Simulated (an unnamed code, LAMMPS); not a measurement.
# A ladder of settings on aqueous H3O+ and HSO4-, 1.6 mol of acid per kg of water at 300 K (224 atoms), part 2 of 4

One fixed geometry of aqueous H3O+ and HSO4-, 1.6 mol of acid per kg of water at 300 K (224 atoms) is solved on a ladder of settings. A setting counts as converged where the r.m.s. difference of forces stays under 1 % of the r.m.s. force.

unnamed code; Kohn-Sham DFT, PBE+D4, PAW (set soft_2), plane waves.

The cell: 78 O, 2 S and 144 H. The network of contacts between molecules at the start is that of the classical potential that made the cell. The density was typed from a rule of thumb and may lie off the real one at this temperature. The Brillouin zone is sampled at Γ only, in a cell whose shortest periodic width is 13 Å.

So far. Step 3 (Plane-wave single point): The r.m.s. force component of 0.57 eV/Å and the pressure of -1.1 GPa set the scale for the differences below.

## Step 4: Charge -1 (spin polarised)

One electron is added with the atoms held, which probes the frontier levels; spin is allowed.

input.yaml

```yaml
crystal:
  lattice:
    - [13.03711, 0.0, 0.0]
    - [0.0, 13.03711, 0.0]
    - [0.0, 0.0, 13.03711]
  atoms:
    [... the 224 atom lines of step 3 ...]
total_charge: -1
kpoints:
  mp_grid: { grid: [1, 1, 1] }
hamiltonian:
  xc: pbe
  dispersion: d4
scf:
  occupations: { method: fermi_dirac, width: 0.025 }
  lower_state_search: "off"
output:
  forces: true
  stress: true
  populations: intrinsic
  dos:
    method: { smearing: { sigma: 0.15 } }
    de: 0.1
    projected: { site_lists: { H: [H], O: [O], S: [S] } }
  eigenvalues: true
  write_density: true
  write_potential: true
  volumetric_format: npy
magnetization:
  spin_polarized: true
```

On the command line:

```
$ dft run input.yaml --threads 8 --pin off --max-ram 15872MiB --backend cpu --events-out ev --progress --plain --runs-dir out
```

Numbers of over 12 decimals in the logs are rounded to 6 here.

The log of the run:

```text
[...]
Crystal: 224 atoms, lattice volume = 2215.869 Å³
Basis set: ecut = 420 eV, 43387 PW (Γ), exchange–correlation on 180×180×180 points (8 copies of the dense FFT grid, shifted against one another)
Bands: 537, of which v1, the nominal top of the filled ones, is band 313 counted from 1 (312 counted from 0)
Symmetry: 1 space group operations
[...]
k-points: 1
[...]
SCF iter   1: F=—  HF=-48449.386377 eV  |F-HF|=—  |Δ(HF+E_count)|=         —  Δρ=5.65e-2 (↑5.65e-2 ↓5.65e-2)  dr2=2.49e2  dr2_m=0.00e0  M=0.000 μB ∫|m|=0.000 μB  β_m=0.30  ethr=3.10e-3  ⟨swp⟩=5.0  Hψ=2248  notcnv=0  defer=137
[...]
spin=Collinear: Resta preconditioning applied to the charge; magnetization (m = ρ↑ − ρ↓) channel mixes plain (no charge-response kernel on spin).
SCF iter   2: F=—  HF=-48388.616049 eV  |F-HF|=—  |Δ(HF+E_count)|=    6.08e1  Δρ=2.66e-2 (↑2.66e-2 ↓2.66e-2)  dr2=4.88e1  dr2_m=0.00e0  M=0.000 μB ∫|m|=0.000 μB  β_m=0.40  ethr=3.10e-3  ⟨swp⟩=3.0  Hψ=937  notcnv=0  defer=218
SCF iter   3: F=—  HF=-48378.204362 eV  |F-HF|=—  |Δ(HF+E_count)|=    1.04e1  Δρ=1.28e-2 (↑1.28e-2 ↓1.28e-2)  dr2=6.33e0  dr2_m=0.00e0  M=0.000 μB ∫|m|=0.000 μB  β_m=0.65  ethr=3.10e-3  ⟨swp⟩=4.0  Hψ=937  notcnv=0  defer=218
[...]
SCF iter  12: F=—  HF=-48377.435467 eV  |F-HF|=—  |Δ(HF+E_count)|=   1.68e-6  Δρ=2.59e-6 (↑2.59e-6 ↓2.59e-6)  dr2=4.14e-7  dr2_m=0.00e0  M=0.000 μB ∫|m|=0.000 μB  β_m=0.62  ethr=8.02e-10  ⟨swp⟩=3.0  Hψ=634  notcnv=0  defer=217
SCF iter  13: F=-48377.435467 eV  HF=-48377.435467 eV  |F-HF|=6.08e-8  |Δ(HF+E_count)|=   6.95e-8  Δρ=9.31e-7 (↑9.31e-7 ↓9.31e-7)  dr2=4.39e-8  dr2_m=0.00e0  M=0.000 μB ∫|m|=0.000 μB  ethr=1.60e-11  ⟨swp⟩=19.0  Hψ=4750  notcnv=0
SCF 1 converged in 13 iterations: F = -48377.435467 eV  dr2 = 4.39e-8
[...]
SCF converged after 13 iterations
Magnetization: 0.0000 μB (312.5000 up, 312.5000 down)
Absolute magnetization: 0.0000 μB (∫|ρ↑−ρ↓|)
[...]
Per-site moments (μB) at R_I (Å): [(0.0, 0.407857), (0.0, 0.591993), (0.0, 0.605713), (0.0, 0.591993), (0.0, 0.604955), (0.0, 0.407857), (0.0, 0.414955), (0.0, 0.581086), [...]
Free energy (F): -48377.435467 eV
[...]
Internal energy: -48377.400809 eV  (E = F + TS)
E sigma→0 (E₀):  -48377.418138 eV
Entropy (-TS):   -0.034657 eV (-0.155 meV/atom)
Fermi energy:    2.262025 eV
[...]
Σ components = -48377.435467   (vs F -48377.435467, Δ=0.00e0)
--- Forces (eV/Å), atoms counted from 1 ---
  atom   1  O     -0.41578136    -0.52241835    -0.07346777
  atom   2  S      0.60438654     2.54146543     0.69994301
  atom   3  O     -1.25935150    -0.36947244    -0.25289211
  atom   4  O      0.49447210    -0.72885941     0.09027483
[...]
atom 224  H      0.33470146     0.57598225     0.15270597
  max |Σ_I F_I| component: 3.57e-5 eV/Å
--- Stress (GPa, compression-positive) ---
       -0.950286       0.002775       0.150367
        0.002775      -1.245480       0.032432
        0.150367       0.032432      -0.707809
  P = ⅓ Tr σ = -0.9679 GPa (-9.679 kbar)
--- Band table (eV) ---
[...]
--- intrinsic populations: 224 sites ---
  site symbol       q [e]    m [muB]
     0      O      6.7818     0.0000
     1      S      3.5723     0.0000
     2      O      6.8385     0.0000
[...]
223      H      0.6378     0.0000
  spilling = -0.000000 (of n_electrons = 625.000000)
```

It took 35 s on 8 threads of Arm Neoverse V2, shared host; peak memory 5.2 GiB; 4.4 min of CPU time.

The program notes that spin was on with no starting moments.

Keys that differ from the reference: magnetization.spin_polarized = true, scf.lower_state_search = "off" and total_charge = -1.

Forces differ from the reference by 44 meV/Å r.m.s., 7.6 % of their size. The charged cell sits on a uniform background, and 2 levels, counted over both spins, are partly filled, with a moment of 0.00 μB; smearing, self-interaction or a start without moments can each leave the charge so.

The run gave:

```
free energy                             : -48377.4355 eV
free energy per atom                    : -215.9707 eV/atom
SCF cycles                              : 13
pressure                                : -0.9679 GPa
r.m.s. force component                  : 0.5555 eV/Å
longest force                           : 3.527 eV/Å
Fermi energy                            : 2.262 eV
levels partly filled by over 2 per cent : 2
```

Length of the force by element and coordination:

| element | coordination | atoms | mean length of the force (eV/Å) | spread | least | most |
| --- | --- | --- | --- | --- | --- | --- |
| H | all | 144 | 0.895 | 0.339 | 0.0662 | 1.75 |
| O | all | 78 | 0.752 | 0.470 | 0.0943 | 3.53 |
| O | 1 | 6 | 1.59 | 0.953 | 0.579 | 3.53 |
| O | 2 | 70 | 0.676 | 0.312 | 0.0943 | 1.45 |
| O | 3 | 2 | 0.912 | 0.364 | 0.548 | 1.28 |
| S | all | 2 | 2.66 | 0.0487 | 2.61 | 2.70 |

Intrinsic-atomic-orbital charges by element and coordination:

| element | coordination | atoms | mean charge (e) | spread | least | most |
| --- | --- | --- | --- | --- | --- | --- |
| H | all | 144 | 0.377 | 0.0132 | 0.350 | 0.431 |
| O | all | 78 | -0.772 | 0.0473 | -0.867 | -0.567 |
| O | 1 | 6 | -0.841 | 0.017 | -0.867 | -0.816 |
| O | 2 | 70 | -0.771 | 0.0297 | -0.844 | -0.704 |
| O | 3 | 2 | -0.569 | 0.0019 | -0.571 | -0.567 |
| S | all | 2 | 2.46 | 0.0312 | 2.43 | 2.49 |

States in the cell by windows of 1 eV, zero at the Fermi level; the larger projections on atomic orbitals stand beside the total:

| from (eV) | to (eV) | total up | total down | O p | H s | O s |
| --- | --- | --- | --- | --- | --- | --- |
| -14 | -13 | 2.2 | 2.2 | 3.0 | 0.9 | 0.2 |
| -13 | -12 | 8.7 | 8.7 | 11.7 | 3.7 | 0.7 |
| -12 | -11 | 28.8 | 28.8 | 39.6 | 16.4 | 0.5 |
| -11 | -10 | 35.4 | 35.4 | 49.3 | 19.2 | 0.9 |
| -10 | -9 | 5.8 | 5.8 | 8.5 | 2.0 | 0.7 |
| -9 | -8 | 19.2 | 19.2 | 31.2 | 3.2 | 3.1 |
| -8 | -7 | 28.7 | 28.7 | 47.6 | 4.1 | 4.9 |
| -7 | -6 | 29.0 | 29.0 | 51.6 | 2.0 | 3.5 |
| -6 | -5 | 44.0 | 44.0 | 85.7 | 0.6 | 0.7 |
| -5 | -4 | 30.0 | 30.0 | 59.2 | 0.3 | 0.1 |
| -4 | -3 | 0.2 | 0.2 | 0.3 | 0.0 | 0.0 |
| -3 | -1 | 0.0 | 0.0 | 0.0 | 0.0 | 0.0 |
| -1 | 0 | 0.3 | 0.3 | 0.0 | 0.4 | 0.2 |
| 0 | 1 | 1.2 | 1.2 | 0.2 | 1.3 | 0.5 |
| 1 | 2 | 7.8 | 7.8 | 1.8 | 7.9 | 2.5 |
| 2 | 3 | 13.4 | 13.4 | 2.8 | 13.8 | 3.8 |
| 3 | 4 | 15.8 | 15.8 | 3.7 | 13.6 | 3.3 |
| 4 | 5 | 27.8 | 27.8 | 5.4 | 19.6 | 3.7 |

Between -26 and -14 eV lie 154 more states.

The levels nearest the highest filled one (over half full), pooled over k-points and spins:

| level less the highest filled one (eV) | occupation |
| --- | --- |
| -0.204 | 1 |
| -0.204 | 1 |
| -0.178 | 1 |
| -0.178 | 1 |
| 0 | 1 |
| 0 | 1 |
| 4.15 | 0.5 |
| 4.15 | 0.5 |
| 5.12 | 0 |
| 5.12 | 0 |
| 5.24 | 0 |
| 5.24 | 0 |

Valence density in the bc plane at fractional x = 0.015, with atoms of S and O and H within 0.2 Å of it. It is the smooth field of the valence electrons, not physical close to the nuclei.

Values in e/Å³, 13 rows by 16 columns, each cell a mean:
```
1.5 0.3 0.7 2.6 0.5 0.0 0.0 0.0 0.0 0.0 0.0 0.0 0.0 0.0 0.1 1.2
0.2 0.0 0.1 0.3 0.1 0.0 0.0 0.0 0.0 0.0 0.0 0.0 0.0 0.0 0.0 0.2
0.0 0.0 0.0 0.0 0.0 0.0 0.0 0.0 0.0 0.1 0.8 0.7 0.1 0.0 0.1 0.0
0.3 0.2 0.0 0.0 0.0 0.0 0.0 0.0 0.0 0.1 1.6 1.6 0.1 0.0 0.0 0.0
2.5 1.4 0.1 0.1 0.1 0.0 0.0 0.0 0.0 0.0 0.3 0.4 0.0 0.0 0.0 0.2
0.8 0.4 0.6 2.9 2.0 0.1 0.0 0.0 0.0 0.1 1.9 2.6 0.2 0.0 0.0 0.1
0.9 0.1 0.2 1.3 0.9 0.0 0.0 0.3 1.2 0.4 1.1 1.2 0.1 0.0 0.0 0.5
3.2 0.3 0.0 0.0 0.0 0.0 0.1 1.0 2.3 0.4 0.0 0.0 0.0 0.0 0.1 1.9
0.3 0.1 0.1 0.1 0.0 0.2 1.0 0.4 0.1 0.0 0.0 0.0 0.0 0.0 0.0 0.2
0.0 0.1 0.2 0.2 0.2 0.6 1.8 0.5 0.0 0.0 0.1 0.0 0.0 0.0 0.0 0.0
0.1 0.0 0.1 0.5 2.8 1.6 1.1 1.3 0.2 0.2 1.2 0.8 0.1 0.2 0.1 0.2
0.0 0.0 0.0 0.2 1.3 0.6 0.7 1.9 0.4 0.2 0.9 0.6 0.1 0.2 0.2 0.1
0.2 0.1 0.1 0.6 0.3 0.0 0.0 0.1 0.0 0.0 0.0 0.0 0.0 0.0 0.1 0.5
```
Columns run along b (13.0 Å), rows up along c (13.0 Å). Atoms in or near the plane, at fractional coordinates: S at (0.37, 0.18), O at (0.68, 0.54), H at (0.68, 0.67), H at (0.46, 0.39), O at (0.00, 0.42), O at (0.23, 0.54), H at (0.16, 0.56).

Electrostatic potential energy in the bc plane at fractional x = 0.015, with atoms of S and O and H within 0.2 Å of it. With pseudopotentials it is smooth inside the atoms' cores, unlike the true potential.

Values in eV, 13 rows by 16 columns, each cell a mean:
```
-12  -3  -3 -24   0   5   5   5   4   4   4   4   4   4   4  -8
  3   3   3   2   5   5   5   5   5   4   4   5   4   4   3   3
  4   4   4   4   5   5   5   5   4   3  -3  -2   5   4   3   3
  2   3   5   5   5   5   5   5   5   4 -14 -15   4   5   5   5
-22 -10   3   4   5   5   5   5   5   4  -2  -7   4   5   5   5
-12  -3 -15 -23 -13   4   5   5   5   2 -14 -18   3   5   5   4
 -5   3   2  -8  -5   4   4   3  -6  -4 -10  -6   3   4   5   0
-24   2   5   5   4   3   1 -18 -19   2   5   5   4   4   4 -14
  1   4   5   4   4   2  -7  -3   4   5   5   5   4   4   4   3
  4   4   1   0   1  -8 -24  -2   4   4   5   5   4   3   4   3
  3   3   1  -3 -23 -30 -33 -16   1  -1  -8  -3  -1  -2   2  -2
  4   4   3   1 -10  -8 -12 -17   0  -2  -6  -1   3   3   3   2
  1   3   3  -9  -5   3   3   4   4   3   3   3   4   5   2 -12
```
Columns run along b (13.0 Å; values clipped at the 3rd and 97th percentile), rows up along c (13.0 Å). Atoms in or near the plane, at fractional coordinates: S at (0.37, 0.18), O at (0.68, 0.54), H at (0.68, 0.67), H at (0.46, 0.39), O at (0.00, 0.42), O at (0.23, 0.54), H at (0.16, 0.56).

## Step 5: Accuracy high

The program's preset is set to high. The cutoff stays at 420 eV, so this doesn't test the plane-wave basis.

input.yaml, the sections that differ from step 4:

```yaml
scf:
  occupations: { method: fermi_dirac, width: 0.025 }
output:
  forces: true
  stress: true
  populations: true
  dos:
    method: { smearing: { sigma: 0.08 } }
    de: 0.1
    projected: { site_lists: { H: [H], O: [O], S: [S] } }
  eigenvalues: true
accuracy: high
# crystal, kpoints, hamiltonian: as in step 4
# total_charge: removed
# magnetization: removed
```

The log of the run:

```text
[...]
Crystal: 224 atoms, lattice volume = 2215.869 Å³
Basis set: ecut = 420 eV, 43387 PW (Γ), exchange–correlation on 200×200×200 points (8 copies of the dense FFT grid, shifted against one another)
Bands: 536, of which v1, the nominal top of the filled ones, is band 312 counted from 1 (311 counted from 0)
Symmetry: 1 space group operations
[...]
k-points: 1
[...]
SCF iter   1: F=—  HF=-48379.806217 eV  |F-HF|=—  |Δ(HF+E_count)|=         —  Δρ=3.31e-3  dr2=3.18e-1  ethr=1.77e-3  ⟨swp⟩=7.0  Hψ=2574  notcnv=0  defer=103
[...]
SCF iter  11: F=—  HF=-48379.593521 eV  |F-HF|=—  |Δ(HF+E_count)|=  5.02e-10  Δρ=3.67e-7  dr2=2.24e-9  ethr=2.99e-12  ⟨swp⟩=2.0  Hψ=631  notcnv=0
SCF iter  12: F=-48379.593521 eV  HF=-48379.593521 eV  |F-HF|=5.82e-11  |Δ(HF+E_count)|=  4.22e-10  Δρ=1.22e-7  dr2=3.02e-10  ethr=1.00e-12  ⟨swp⟩=4.0  Hψ=1315  notcnv=0
SCF 1 converged in 12 iterations: F = -48379.593521 eV  dr2 = 3.02e-10
[...]
SCF converged after 12 iterations
Free energy (F): -48379.593521 eV
[...]
Internal energy: -48379.593521 eV  (E = F + TS)
E sigma→0 (E₀):  -48379.593521 eV
Fermi energy:    0.235372 eV
[...]
Σ components = -48379.593521   (vs F -48379.593521, Δ=0.00e0)
--- Forces (eV/Å), atoms counted from 1 ---
  atom   1  O     -0.41637902    -0.55338227    -0.05423536
  atom   2  S      0.73174324     2.70832771     0.64981877
  atom   3  O     -1.32789419    -0.37517181    -0.36441890
  atom   4  O      0.36384605    -0.73076723     0.25591930
[...]
atom 224  H      0.36348724     0.60211261     0.19651585
  max |Σ_I F_I| component: 4.53e-6 eV/Å
--- Stress (GPa, compression-positive) ---
       -1.087974       0.024072       0.146514
        0.024072      -1.413356       0.028288
        0.146514       0.028288      -0.875181
  P = ⅓ Tr σ = -1.1255 GPa (-11.255 kbar)
--- Band table (eV) ---
[...]
--- Löwdin populations: 224 sites ---
  site symbol       q [e]
     0      O      6.6647
     1      S      3.5152
     2      O      6.7072
[...]
223      H      0.6258
  spilling = 0.011839 (of n_electrons = 624.000000)
```

Run time: 29 s. Hardware: 8 threads; peak memory 3.4 GiB; 3.7 min of CPU time.

Forces differ from the reference by 0.01 meV/Å r.m.s., 0.0017 % of their size, well within a tolerance of 1 %.

## Step 6: Cutoff 200 eV

The basis is cut, and this run measures the price in accuracy. It goes from 420 to 200 eV.

input.yaml, the sections that differ from step 5:

```yaml
output:
  forces: true
  stress: true
  populations: intrinsic
  dos:
    method: { smearing: { sigma: 0.1 } }
    de: 0.1
    projected: { site_lists: { H: [H], O: [O], S: [S] } }
  eigenvalues: true
basis:
  ecutwfc: "200 eV"
# crystal, kpoints, hamiltonian, scf: as in step 5
# accuracy: removed
```

The log of the run:

```text
Warning: basis.ecutwfc = 200 eV is below the records' recommended 420 eV, and the density's cutoff is lower with it unless basis.ecutrho_ratio is high enough to keep the records' density cutoff: compare with a run at a higher cutoff
[...]
Crystal: 224 atoms, lattice volume = 2215.869 Å³
Basis set: ecut = 200 eV, 14243 PW (Γ), exchange–correlation on 128×128×128 points (8 copies of the dense FFT grid, shifted against one another)
Bands: 536, of which v1, the nominal top of the filled ones, is band 312 counted from 1 (311 counted from 0)
Symmetry: 1 space group operations
[...]
k-points: 1
[...]
SCF iter   1: F=—  HF=-47891.407693 eV  |F-HF|=—  |Δ(HF+E_count)|=         —  Δρ=1.14e-1  dr2=1.12e2  ethr=1.77e-3  ⟨swp⟩=6.0  Hψ=2496  notcnv=0  defer=81
[...]
SCF iter  12: F=-47852.407557 eV  HF=-47852.407557 eV  |F-HF|=5.53e-10  |Δ(HF+E_count)|=   2.70e-8  Δρ=6.99e-7  dr2=6.51e-9  ethr=1.60e-11  ⟨swp⟩=15.0  Hψ=3353  notcnv=0
SCF 1 converged in 12 iterations: F = -47852.407557 eV  dr2 = 6.51e-9
[...]
SCF converged after 12 iterations
Free energy (F): -47852.407557 eV
[...]
Internal energy: -47852.407557 eV  (E = F + TS)
E sigma→0 (E₀):  -47852.407557 eV
Fermi energy:    0.147234 eV
[...]
--- Forces (eV/Å), atoms counted from 1 ---
  atom   1  O      0.55403693    -0.66483560     0.15042054
  atom   2  S      0.51409840     1.28538907     0.25620677
  atom   3  O     -1.19183637     0.09364469    -1.21118423
  atom   4  O     -0.34010339    -0.08569486     1.32509621
  atom   5  O      0.66527508    -0.39903432     0.55245670
  atom   6  H      0.33680385     0.77534782     0.01097667
  atom   7  O      0.91859138     0.52683107    -1.79461580
  atom   8  S      1.66795502     0.19742536     0.69430008
  atom   9  O     -0.58869318    -0.45834711    -0.19464665
  atom  10  O     -0.33049396     0.06324490    -0.48541568
  atom  11  O     -1.70961159     0.96395801     0.33565947
  atom  12  H      0.80335604    -0.54176266     0.62818865
  atom  13  O      0.76215448    -0.17631518     0.23691386
  atom  14  H     -0.68776022    -0.15278405     0.32444536
[...]
atom 223  H      0.19427725    -1.93932277     0.68379171
  atom 224  H      0.77166076     1.22341940     0.63033132
  max |Σ_I F_I| component: 6.61e-4 eV/Å
--- Stress (GPa, compression-positive) ---
       -4.299820       0.110068       0.078753
        0.110068      -4.686519       0.297415
        0.078753       0.297415      -3.485394
  P = ⅓ Tr σ = -4.1572 GPa (-41.572 kbar)
--- Band table (eV) ---
[...]
--- intrinsic populations: 224 sites ---
  site symbol       q [e]
     0      O      6.7999
     1      S      3.5487
     2      O      6.8528
[...]
223      H      0.6170
  spilling = -0.000000 (of n_electrons = 624.000000)
```

Wall time 14 s (8 threads); peak memory 1.4 GiB; 1.7 min of CPU time.

The program notes that the cutoff lies under the one recommended for these potentials.

Forces differ from the reference by 594 meV/Å r.m.s., 104 % of their size, far over a tolerance of 1 %; the energy by +2354 meV/atom, the pressure by -3.0 GPa and the gap by -0.46 eV. The setting is coarser than the default on purpose.

## Step 7: Functional r2SCAN+D4 (500 eV)

The meta-GGA r2SCAN uses the kinetic energy density as well as the density and its gradient. Besides, the parameters of the dispersion term change with the functional and the cutoff goes from 420 to 500 eV.

This step: Kohn-Sham DFT, r2SCAN+D4, PAW (set soft_2), plane waves (unnamed code).

Edit input.yaml of step 6 so:

```diff
@@ -10,3 +10,3 @@
 hamiltonian:
-  xc: pbe
+  xc: r2scan
   dispersion: d4
@@ -23,3 +23 @@
   eigenvalues: true
-basis:
-  ecutwfc: "200 eV"
```

The log of the run:

```text
[...]
Crystal: 224 atoms, lattice volume = 2215.869 Å³
Basis set: ecut = 500 eV, 56259 PW (Γ), exchange–correlation on 384×384×384 points (64 copies of the dense FFT grid, shifted against one another)
Bands: 536, of which v1, the nominal top of the filled ones, is band 312 counted from 1 (311 counted from 0)
Symmetry: 1 space group operations
[...]
k-points: 1
[...]
SCF iter   1: F=—  HF=-48478.179129 eV  |F-HF|=—  |Δ(HF+E_count)|=         —  Δρ=6.45e-3  dr2=9.89e-1  dr2_τ=1.05e1  ethr=1.77e-3  ⟨swp⟩=6.0  Hψ=2266  notcnv=0  defer=190
[...]
SCF iter   8: F=—  HF=-48475.110478 eV  |F-HF|=—  |Δ(HF+E_count)|=   6.58e-6  Δρ=8.56e-6  dr2=1.38e-6  dr2_τ=1.84e-7  ethr=1.15e-9  ⟨swp⟩=3.0  Hψ=708  notcnv=0  defer=216
SCF iter   9: F=-48475.110479 eV  HF=-48475.110479 eV  |F-HF|=2.01e-7  |Δ(HF+E_count)|=   1.04e-6  Δρ=1.95e-6  dr2=9.69e-8  dr2_τ=9.38e-9  ethr=1.60e-11  ⟨swp⟩=17.0  Hψ=4306  notcnv=0
SCF 1 converged in 9 iterations: F = -48475.110479 eV  dr2 = 9.69e-8
[...]
SCF converged after 9 iterations
Free energy (F): -48475.110479 eV
[...]
Internal energy: -48475.110479 eV  (E = F + TS)
E sigma→0 (E₀):  -48475.110479 eV
Fermi energy:    0.044216 eV
[...]
Σ components = -48475.110479   (vs F -48475.110479, Δ=0.00e0)
--- Forces (eV/Å), atoms counted from 1 ---
  atom   1  O     -0.18410176    -1.20984278    -0.01296136
  atom   2  S      0.73228275     2.79509895     0.59213330
  atom   3  O     -1.55040350    -0.07338244    -1.10883881
  atom   4  O     -0.07650724    -0.44932478     0.93954775
[...]
atom 224  H      0.57251914     0.92033352     0.44208860
  max |Σ_I F_I| component: 9.85e-5 eV/Å
--- Stress (GPa, compression-positive) ---
       -3.225110       0.028621       0.080660
        0.028623      -3.571740       0.108053
        0.080659       0.108053      -2.950875
  P = ⅓ Tr σ = -3.2492 GPa (-32.492 kbar)
--- Band table (eV) ---
[...]
--- intrinsic populations: 224 sites ---
  site symbol       q [e]
     0      O      6.7960
     1      S      3.5122
     2      O      6.8592
[...]
223      H      0.6250
  spilling = 0.000000 (of n_electrons = 624.000000)
```

It took 50 s on 8 threads; peak memory 6.3 GiB.

Forces differ from the reference by 272 meV/Å r.m.s., 47 % of their size; the pressure by -2.1 GPa and the gap by +0.62 eV. It took 50 s and 9 cycles; the reference's time can't be set against it, since the two runs asked for unlike analyses.

(Part 2 of 4 ends here.)

[Logs are printed without paths, hosts, clocks, repeated set-up lines and the standing remarks that a program may print on its own settings, such as how far it seeks lower states.]

[Hosts, paths, dates, database ids (printed as entryN), source tags and the programs' standing remarks are cut or masked in the printed files.]
